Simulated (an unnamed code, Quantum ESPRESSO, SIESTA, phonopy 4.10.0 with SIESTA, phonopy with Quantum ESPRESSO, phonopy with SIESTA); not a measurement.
# Rb3TeH (Pm-3m): converging finite-displacement phonons, part 2 of 3

Aim: how the phonons of Rb3TeH (Pm-3m) from displaced cells move with one setting.

Quantum ESPRESSO 7.5; DFT LDA, plane waves, GBRV ultrasoft pseudopotentials (first level; the others are named where they enter).

So far, highest optical zone-centre mode (no LO-TO term) (cm⁻¹): step 5 (force constants by phonopy, Quantum ESPRESSO LDA (own cell)) 135.

The structure was built from a prototype and need not be the compound's stable phase.

**7. Force constants by phonopy, shift 0.02 Å**

Level of this step: DFT LDA, numerical atomic orbitals (DZP), PseudoDojo norm-conserving pseudopotentials converted to PSML (phonopy 4.10.0 with SIESTA).

File phonons.py:

```python
import numpy as np
import phonopy

ph = phonopy.load('phonopy_disp.yaml', produce_fc=False, is_nac=False)
f = np.load('forces.npy')
ph.forces = f - f.mean(axis=1, keepdims=True)
ph.produce_force_constants()
ph.symmetrize_force_constants()
ph.run_qpoints([[0, 0, 0]])
print('THz', np.round(ph.qpoints.frequencies[0], 3))
ph.set_irreps([0, 0, 0], degeneracy_tolerance=0.05)
ph.show_irreps()
```

Started as:

```bash
$ python phonons.py
```

The log of the run:

```text
THz [-6.76  -6.76  -6.76  -1.519 -1.519 -1.519 -0.     0.     0.     1.973
  1.973  1.973  4.769  4.769  4.769]

-------------------------------
  Irreducible representations
-------------------------------
q-point: [0. 0. 0.]
Point group: m-3m
Point group at q-point: m-3m

Original rotation matrices:

     1         2         3         4         5         6
 --------  --------  --------  --------  --------  --------
  1  0  0  -1  0  0   0 -1  0   0  1  0  -1  0  0   1  0  0
  0  1  0   0 -1  0   1  0  0  -1  0  0   0 -1  0   0  1  0
  0  0  1   0  0 -1   0  0  1   0  0 -1   0  0  1   0  0 -1

     7         8         9        10        11        12
 --------  --------  --------  --------  --------  --------
[...]
13        14        15        16        17        18
 --------  --------  --------  --------  --------  --------
[...]
37        38        39        40        41        42
[...]
43        44        45        46        47        48
[...]
Transformation matrix:

 1.000  0.000  0.000
 0.000  1.000  0.000
[...]
C2        sgd       C3        S6        C4        S4
[...]
C3        S6        C2        sgd       C3        S6
[...]
C4        S4        C3        S6        C4        S4
[...]
C3        S6        C2        sgd       C3        S6
 --------  --------  --------  --------  --------  --------
[...]
C2        sgd       C3        S6        C4        S4
 --------  --------  --------  --------  --------  --------
[...]
0  0 -1   0  0  1   0  0 -1   0  0  1   0  0 -1   0  0  1
  0 -1  0   0  1  0  -1  0  0   1  0  0   0  1  0   0 -1  0

Character table:

  1 (  -6.760): T1u
    ( 3,   0.0) ( 3, 180.0) ( 1,   0.0) ( 1, 180.0) ( 1, 180.0) ( 1,   0.0)
    ( 1,   0.0) ( 1, 180.0) ( 1, 180.0) ( 1,   0.0) ( 1, 180.0) ( 1,   0.0)
    ( 1, 180.0) ( 1,   0.0) ( 1, 180.0) ( 1,   0.0) ( 0,   0.0) ( 0,   0.0)
[...]
4 (  -1.519): T2u
[...]
7 (  -0.000): T1u
[...]
10 (   1.973): T1u
[...]
13 (   4.769): T1u
[...]
( 0,   0.0) ( 0,   0.0) ( 1, 180.0) ( 1,   0.0) ( 0,   0.0) ( 0,   0.0)
    ( 1, 180.0) ( 1,   0.0) ( 0,   0.0) ( 0,   0.0) ( 1,   0.0) ( 1, 180.0)
```

The highest optical mode goes from 135 cm⁻¹ in the first run to 159 cm⁻¹ in the same cell.

**8. Side by side: Quantum ESPRESSO LDA GBRV ultrasoft 40 (own cell) and SIESTA LDA DZP, shift 0.02 A**

Both runs label their modes, so like is set beside like.

Numbers from this step:

- root-mean-square difference: 20.16 cm⁻¹
- largest difference: 26.04 cm⁻¹

Optical modes, paired by symmetry label. Frequencies side by side, by row:

```csv
q (reciprocal lattice),mode,Quantum ESPRESSO LDA GBRV ultrasoft 40 (own cell) (cm⁻¹),"SIESTA LDA DZP, shift 0.02 A (cm⁻¹)"
0 0 0,1,-242.5,-225.5
0 0 0,2,-242.5,-225.5
0 0 0,3,-242.5,-225.5
0 0 0,4,-24.64,-50.68
0 0 0,5,-24.64,-50.68
0 0 0,6,-24.64,-50.68
0 0 0,10,57.6,65.8
0 0 0,11,57.6,65.8
0 0 0,12,57.6,65.8
0 0 0,13,134.8,159.1
0 0 0,14,134.8,159.1
0 0 0,15,134.8,159.1
```

The largest difference on the solved modes is 26.0 cm⁻¹, 11 % of the first level's largest frequency in size, on a mode that goes from 25i to 51i cm⁻¹.

**9. Forces on displaced atoms, shift 0.001 Å**

File forces.py:

```python
import os
import numpy as np
from ase.io import read, write
from ase.units import Rydberg
from ase.calculators.siesta import Siesta
from ase.calculators.siesta.parameters import Species
from glob import glob

def calculator(label):
    return Siesta(label='siesta', directory=label, command='mpirun -n 4 siesta < PREFIX.fdf > PREFIX.out', xc='PW92', basis_set='DZP',
                  energy_shift=0.005 * Rydberg, mesh_cutoff=800 * Rydberg, spin='non-polarized', pseudo_path=os.path.abspath('pseudo'), symlink_pseudos=True,
                  species=[Species(symbol=e, basis_set='DZP', pseudopotential=e + '.psml') for e in ['H', 'Te', 'Rb']],
                  fdf_arguments={'kgrid.MonkhorstPack': ['4 0 0 0.0', '0 4 0 0.0', '0 0 4 0.0'], 'SCF.DM.Tolerance': 1e-6, 'MaxSCFIterations': 200, 'SCF.MustConverge': True,
                                 'ElectronicTemperature': '0.01 eV', 'SCF.Mixer.Weight': 0.2, 'SCF.Mixer.History': 8, 'Diag.ParallelOverK': True,
                                 'Grid.CellSampling': ['0.5 0.5 0.0', '0.5 0.0 0.5', '0.0 0.5 0.5']})

forces = []
for name in sorted(glob('POSCAR-*')):
    atoms = read(name, format='vasp')
    atoms.calc = calculator(name.replace('POSCAR', 'disp'))
    forces.append(atoms.get_forces())
    print(name, 'energy', round(atoms.get_potential_energy(), 6), 'eV  largest force', round(float(abs(forces[-1]).max()), 5), 'eV/A', flush=True)
np.save('forces.npy', np.array(forces))
```

File POSCAR:

```
H  Te Rb
 1.0000000000000000
     6.7131289000000027    0.0000000000000000    0.0000000000000000
     0.0000000000000000    6.7131289000000027    0.0000000000000000
     0.0000000000000000    0.0000000000000000    6.7131289000000027
 H   Te  Rb 
   1   1   3
Direct
  0.0000000000000000  0.0000000000000000  0.0000000000000000
  0.5000000000000000  0.5000000000000000  0.5000000000000000
  0.5000000000000000  0.5000000000000000  0.0000000000000000
  0.5000000000000000  0.0000000000000000  0.5000000000000000
  0.0000000000000000  0.5000000000000000  0.5000000000000000
```

File displace.py:

```python
import phonopy
from phonopy.interface.calculator import read_crystal_structure, write_supercells_with_displacements

cell, info = read_crystal_structure('POSCAR', interface_mode='vasp')
ph = phonopy.Phonopy(cell, supercell_matrix=[1, 1, 1], primitive_matrix='P')
ph.generate_displacements(distance=0.001)
write_supercells_with_displacements('vasp', ph.supercell, ph.supercells_with_displacements)
ph.save('phonopy_disp.yaml')
print(len(ph.supercells_with_displacements), 'displaced supercells of', len(ph.supercell), 'atoms')
```

Started as:

```bash
$ python displace.py
$ python forces.py
```

The log of the run:

```text
POSCAR-001 energy -5074.852666 eV  largest force 0.00028 eV/A
POSCAR-002 energy -5074.852664 eV  largest force 0.00466 eV/A
POSCAR-003 energy -5074.852664 eV  largest force 0.0036 eV/A
```

The largest force components lie between 2.8e-4 and 0.0047 eV/Å; forces this small want a tight SCF.

**10. From forces to phonons, shift 0.001 Å**

phonons.py is that of step 7.

Started as:

```bash
$ python phonons.py
```

The log of the run:

```text
THz [-6.776 -6.776 -6.776 -1.528 -1.528 -1.528 -0.    -0.     0.     1.958
  1.958  1.958  4.761  4.761  4.761]

-------------------------------
  Irreducible representations
-------------------------------
q-point: [0. 0. 0.]
Point group: m-3m
Point group at q-point: m-3m

Original rotation matrices:

     1         2         3         4         5         6
 --------  --------  --------  --------  --------  --------
  1  0  0  -1  0  0   0 -1  0   0  1  0  -1  0  0   1  0  0
  0  1  0   0 -1  0   1  0  0  -1  0  0   0 -1  0   0  1  0
  0  0  1   0  0 -1   0  0  1   0  0 -1   0  0  1   0  0 -1

     7         8         9        10        11        12
 --------  --------  --------  --------  --------  --------
[...]
13        14        15        16        17        18
 --------  --------  --------  --------  --------  --------
[...]
37        38        39        40        41        42
[...]
43        44        45        46        47        48
[...]
Transformation matrix:

 1.000  0.000  0.000
 0.000  1.000  0.000
[...]
C2        sgd       C3        S6        C4        S4
[...]
C3        S6        C2        sgd       C3        S6
[...]
C4        S4        C3        S6        C4        S4
[...]
C3        S6        C2        sgd       C3        S6
 --------  --------  --------  --------  --------  --------
[...]
C2        sgd       C3        S6        C4        S4
 --------  --------  --------  --------  --------  --------
[...]
0  0 -1   0  0  1   0  0 -1   0  0  1   0  0 -1   0  0  1
  0 -1  0   0  1  0  -1  0  0   1  0  0   0  1  0   0 -1  0

Character table:

  1 (  -6.776): T1u
    ( 3,   0.0) ( 3, 180.0) ( 1,   0.0) ( 1, 180.0) ( 1, 180.0) ( 1,   0.0)
    ( 1,   0.0) ( 1, 180.0) ( 1, 180.0) ( 1,   0.0) ( 1, 180.0) ( 1,   0.0)
    ( 1, 180.0) ( 1,   0.0) ( 1, 180.0) ( 1,   0.0) ( 0,   0.0) ( 0,   0.0)
[...]
4 (  -1.528): T2u
[...]
7 (  -0.000): T1u
[...]
10 (   1.958): T1u
[...]
13 (   4.761): T1u
[...]
( 0,   0.0) ( 0,   0.0) ( 1, 180.0) ( 1,   0.0) ( 0,   0.0) ( 0,   0.0)
    ( 1, 180.0) ( 1,   0.0) ( 0,   0.0) ( 0,   0.0) ( 1,   0.0) ( 1, 180.0)
```

The highest optical mode goes from 135 cm⁻¹ in the first run to 159 cm⁻¹ in the same cell.

**11. The two compared: Quantum ESPRESSO LDA GBRV ultrasoft 40 (own cell) and SIESTA LDA DZP, shift 0.001 A**

Worked out from the results:

```yaml
root_mean_square_difference: 20.01 cm⁻¹
largest_difference: 26.33 cm⁻¹
```

Optical modes, paired by symmetry label. Frequencies side by side, by row:

```
q (reciprocal lattice)  mode  Quantum ESPRESSO LDA GBRV ultrasoft 40 (own cell) (cm⁻¹)  SIESTA LDA DZP, shift 0.001 A (cm⁻¹)
                 0 0 0     1                                                    -242.5                                  -226
                 0 0 0     2                                                    -242.5                                  -226
                 0 0 0     3                                                    -242.5                                  -226
                 0 0 0     4                                                    -24.64                                -50.97
                 0 0 0     5                                                    -24.64                                -50.97
                 0 0 0     6                                                    -24.64                                -50.97
                 0 0 0    10                                                      57.6                                 65.31
                 0 0 0    11                                                      57.6                                 65.31
                 0 0 0    12                                                      57.6                                 65.31
                 0 0 0    13                                                     134.8                                 158.8
                 0 0 0    14                                                     134.8                                 158.8
                 0 0 0    15                                                     134.8                                 158.8
```

The largest difference on the solved modes is 26.3 cm⁻¹, 11 % of the first level's largest frequency in size, on a mode that goes from 25i to 51i cm⁻¹.

**12. Forces on displaced atoms, shift 0.005 Å**

forces.py is that of step 9.

POSCAR is that of step 9.

Edit displace.py of step 9 so:

```diff
@@ -5,3 +5,3 @@
 ph = phonopy.Phonopy(cell, supercell_matrix=[1, 1, 1], primitive_matrix='P')
-ph.generate_displacements(distance=0.001)
+ph.generate_displacements(distance=0.005)
 write_supercells_with_displacements('vasp', ph.supercell, ph.supercells_with_displacements)
```

Started as:

```bash
$ python displace.py
$ python forces.py
```

The log of the run:

```text
POSCAR-001 energy -5074.852668 eV  largest force 0.0014 eV/A
POSCAR-002 energy -5074.852607 eV  largest force 0.02349 eV/A
POSCAR-003 energy -5074.852636 eV  largest force 0.01801 eV/A
```

The largest force components lie between 0.0014 and 0.023 eV/Å; forces this small want a tight SCF.

**13. From forces to phonons, shift 0.005 Å**

phonons.py is that of step 10.

Started as:

```bash
$ python phonons.py
```

The log of the run:

```text
THz [-6.754 -6.754 -6.754 -1.522 -1.522 -1.522 -0.     0.     0.     1.979
  1.979  1.979  4.764  4.764  4.764]

-------------------------------
  Irreducible representations
-------------------------------
q-point: [0. 0. 0.]
Point group: m-3m
Point group at q-point: m-3m

Original rotation matrices:

     1         2         3         4         5         6
 --------  --------  --------  --------  --------  --------
  1  0  0  -1  0  0   0 -1  0   0  1  0  -1  0  0   1  0  0
  0  1  0   0 -1  0   1  0  0  -1  0  0   0 -1  0   0  1  0
  0  0  1   0  0 -1   0  0  1   0  0 -1   0  0  1   0  0 -1

     7         8         9        10        11        12
 --------  --------  --------  --------  --------  --------
[...]
13        14        15        16        17        18
 --------  --------  --------  --------  --------  --------
[...]
37        38        39        40        41        42
[...]
43        44        45        46        47        48
[...]
Transformation matrix:

 1.000  0.000  0.000
 0.000  1.000  0.000
[...]
C2        sgd       C3        S6        C4        S4
[...]
C3        S6        C2        sgd       C3        S6
[...]
C4        S4        C3        S6        C4        S4
[...]
C3        S6        C2        sgd       C3        S6
 --------  --------  --------  --------  --------  --------
[...]
C2        sgd       C3        S6        C4        S4
 --------  --------  --------  --------  --------  --------
[...]
0  0 -1   0  0  1   0  0 -1   0  0  1   0  0 -1   0  0  1
  0 -1  0   0  1  0  -1  0  0   1  0  0   0  1  0   0 -1  0

Character table:

  1 (  -6.754): T1u
    ( 3,   0.0) ( 3, 180.0) ( 1,   0.0) ( 1, 180.0) ( 1, 180.0) ( 1,   0.0)
    ( 1,   0.0) ( 1, 180.0) ( 1, 180.0) ( 1,   0.0) ( 1, 180.0) ( 1,   0.0)
    ( 1, 180.0) ( 1,   0.0) ( 1, 180.0) ( 1,   0.0) ( 0,   0.0) ( 0,   0.0)
[...]
4 (  -1.522): T2u
[...]
7 (  -0.000): T1u
[...]
10 (   1.979): T1u
[...]
13 (   4.764): T1u
[...]
( 0,   0.0) ( 0,   0.0) ( 1, 180.0) ( 1,   0.0) ( 0,   0.0) ( 0,   0.0)
    ( 1, 180.0) ( 1,   0.0) ( 0,   0.0) ( 0,   0.0) ( 1,   0.0) ( 1, 180.0)
```

The highest optical mode goes from 135 cm⁻¹ in the first run to 159 cm⁻¹ in the same cell.

**14. Side by side: Quantum ESPRESSO LDA GBRV ultrasoft 40 (own cell) and SIESTA LDA DZP, shift 0.005 A**

Worked out from the results:

```
root-mean-square difference : 20.2 cm⁻¹
largest difference          : 26.13 cm⁻¹
```

Optical modes, paired by symmetry label. Frequencies side by side, by row:

```csv
q (reciprocal lattice),mode,Quantum ESPRESSO LDA GBRV ultrasoft 40 (own cell) (cm⁻¹),"SIESTA LDA DZP, shift 0.005 A (cm⁻¹)"
0 0 0,1,-242.5,-225.3
0 0 0,2,-242.5,-225.3
0 0 0,3,-242.5,-225.3
0 0 0,4,-24.64,-50.77
0 0 0,5,-24.64,-50.77
0 0 0,6,-24.64,-50.77
0 0 0,10,57.6,66.01
0 0 0,11,57.6,66.01
0 0 0,12,57.6,66.01
0 0 0,13,134.8,158.9
0 0 0,14,134.8,158.9
0 0 0,15,134.8,158.9
```

The largest difference on the solved modes is 26.1 cm⁻¹, 11 % of the first level's largest frequency in size, on a mode that goes from 25i to 51i cm⁻¹.

**15. Displaced cells, shift 0.05 Å**

forces.py is that of step 12.

POSCAR is that of step 12.

Edit displace.py of step 12 so:

```diff
@@ -5,3 +5,3 @@
 ph = phonopy.Phonopy(cell, supercell_matrix=[1, 1, 1], primitive_matrix='P')
-ph.generate_displacements(distance=0.005)
+ph.generate_displacements(distance=0.05)
 write_supercells_with_displacements('vasp', ph.supercell, ph.supercells_with_displacements)
```

Started as:

```bash
$ python displace.py
$ python forces.py
```

The log of the run:

```text
POSCAR-001 energy -5074.852884 eV  largest force 0.014 eV/A
POSCAR-002 energy -5074.84674 eV  largest force 0.23825 eV/A
POSCAR-003 energy -5074.849746 eV  largest force 0.1816 eV/A
```

The largest force components lie between 0.014 and 0.24 eV/Å.

**16. Force constants by phonopy, shift 0.05 Å**

phonons.py is that of step 13.

Started as:

```bash
$ python phonons.py
```

The log of the run:

```text
THz [-6.757 -6.757 -6.757 -1.518 -1.518 -1.518 -0.    -0.     0.     1.974
  1.974  1.974  4.792  4.792  4.792]

-------------------------------
  Irreducible representations
-------------------------------
q-point: [0. 0. 0.]
Point group: m-3m
Point group at q-point: m-3m

Original rotation matrices:

     1         2         3         4         5         6
 --------  --------  --------  --------  --------  --------
  1  0  0  -1  0  0   0 -1  0   0  1  0  -1  0  0   1  0  0
  0  1  0   0 -1  0   1  0  0  -1  0  0   0 -1  0   0  1  0
  0  0  1   0  0 -1   0  0  1   0  0 -1   0  0  1   0  0 -1

     7         8         9        10        11        12
 --------  --------  --------  --------  --------  --------
[...]
13        14        15        16        17        18
 --------  --------  --------  --------  --------  --------
[...]
37        38        39        40        41        42
[...]
43        44        45        46        47        48
[...]
Transformation matrix:

 1.000  0.000  0.000
 0.000  1.000  0.000
[...]
C2        sgd       C3        S6        C4        S4
[...]
C3        S6        C2        sgd       C3        S6
[...]
C4        S4        C3        S6        C4        S4
[...]
C3        S6        C2        sgd       C3        S6
 --------  --------  --------  --------  --------  --------
[...]
C2        sgd       C3        S6        C4        S4
 --------  --------  --------  --------  --------  --------
[...]
0  0 -1   0  0  1   0  0 -1   0  0  1   0  0 -1   0  0  1
  0 -1  0   0  1  0  -1  0  0   1  0  0   0  1  0   0 -1  0

Character table:

  1 (  -6.757): T1u
    ( 3,   0.0) ( 3, 180.0) ( 1,   0.0) ( 1, 180.0) ( 1, 180.0) ( 1,   0.0)
    ( 1,   0.0) ( 1, 180.0) ( 1, 180.0) ( 1,   0.0) ( 1, 180.0) ( 1,   0.0)
    ( 1, 180.0) ( 1,   0.0) ( 1, 180.0) ( 1,   0.0) ( 0,   0.0) ( 0,   0.0)
[...]
4 (  -1.518): T2u
[...]
7 (  -0.000): T1u
[...]
10 (   1.974): T1u
[...]
13 (   4.792): T1u
[...]
( 0,   0.0) ( 0,   0.0) ( 1, 180.0) ( 1,   0.0) ( 0,   0.0) ( 0,   0.0)
    ( 1, 180.0) ( 1,   0.0) ( 0,   0.0) ( 0,   0.0) ( 1,   0.0) ( 1, 180.0)
```

The highest optical mode goes from 135 cm⁻¹ in the first run to 160 cm⁻¹ in the same cell.

**17. The two compared: Quantum ESPRESSO LDA GBRV ultrasoft 40 (own cell) and SIESTA LDA DZP, shift 0.05 A**

Numbers from this step:

```
root-mean-square difference : 20.39 cm⁻¹
largest difference          : 25.99 cm⁻¹
```

Optical modes, paired by symmetry label. Frequencies side by side, by row:

```csv
q (reciprocal lattice),mode,Quantum ESPRESSO LDA GBRV ultrasoft 40 (own cell) (cm⁻¹),"SIESTA LDA DZP, shift 0.05 A (cm⁻¹)"
0 0 0,1,-242.5,-225.4
0 0 0,2,-242.5,-225.4
0 0 0,3,-242.5,-225.4
0 0 0,4,-24.64,-50.63
0 0 0,5,-24.64,-50.63
0 0 0,6,-24.64,-50.63
0 0 0,10,57.6,65.84
0 0 0,11,57.6,65.84
0 0 0,12,57.6,65.84
0 0 0,13,134.8,159.8
0 0 0,14,134.8,159.8
0 0 0,15,134.8,159.8
```

The largest difference on the solved modes is 26.0 cm⁻¹, 11 % of the first level's largest frequency in size, on a mode that goes from 25i to 51i cm⁻¹.

**18. Displaced cells, shift 0.1 Å**

forces.py is that of step 15.

POSCAR is that of step 15.

Edit displace.py of step 15 so:

```diff
@@ -5,3 +5,3 @@
 ph = phonopy.Phonopy(cell, supercell_matrix=[1, 1, 1], primitive_matrix='P')
-ph.generate_displacements(distance=0.05)
+ph.generate_displacements(distance=0.1)
 write_supercells_with_displacements('vasp', ph.supercell, ph.supercells_with_displacements)
```

Started as:

```bash
$ python displace.py
$ python forces.py
```

The log of the run:

```text
POSCAR-001 energy -5074.85354 eV  largest force 0.02798 eV/A
POSCAR-002 energy -5074.828818 eV  largest force 0.48027 eV/A
POSCAR-003 energy -5074.840934 eV  largest force 0.36401 eV/A
```

The largest force components lie between 0.028 and 0.48 eV/Å.

(Part 2 of 3 ends here.)

[Host names and launcher messages were left out of these logs when they were recorded.]

[Logs are printed without paths, hosts, clocks, repeated set-up lines and the standing remarks that a program may print on its own settings, such as how far it seeks lower states.]

[Hosts, paths, dates, database ids (printed as entryN), source tags and the programs' standing remarks are cut or masked in the printed files.]
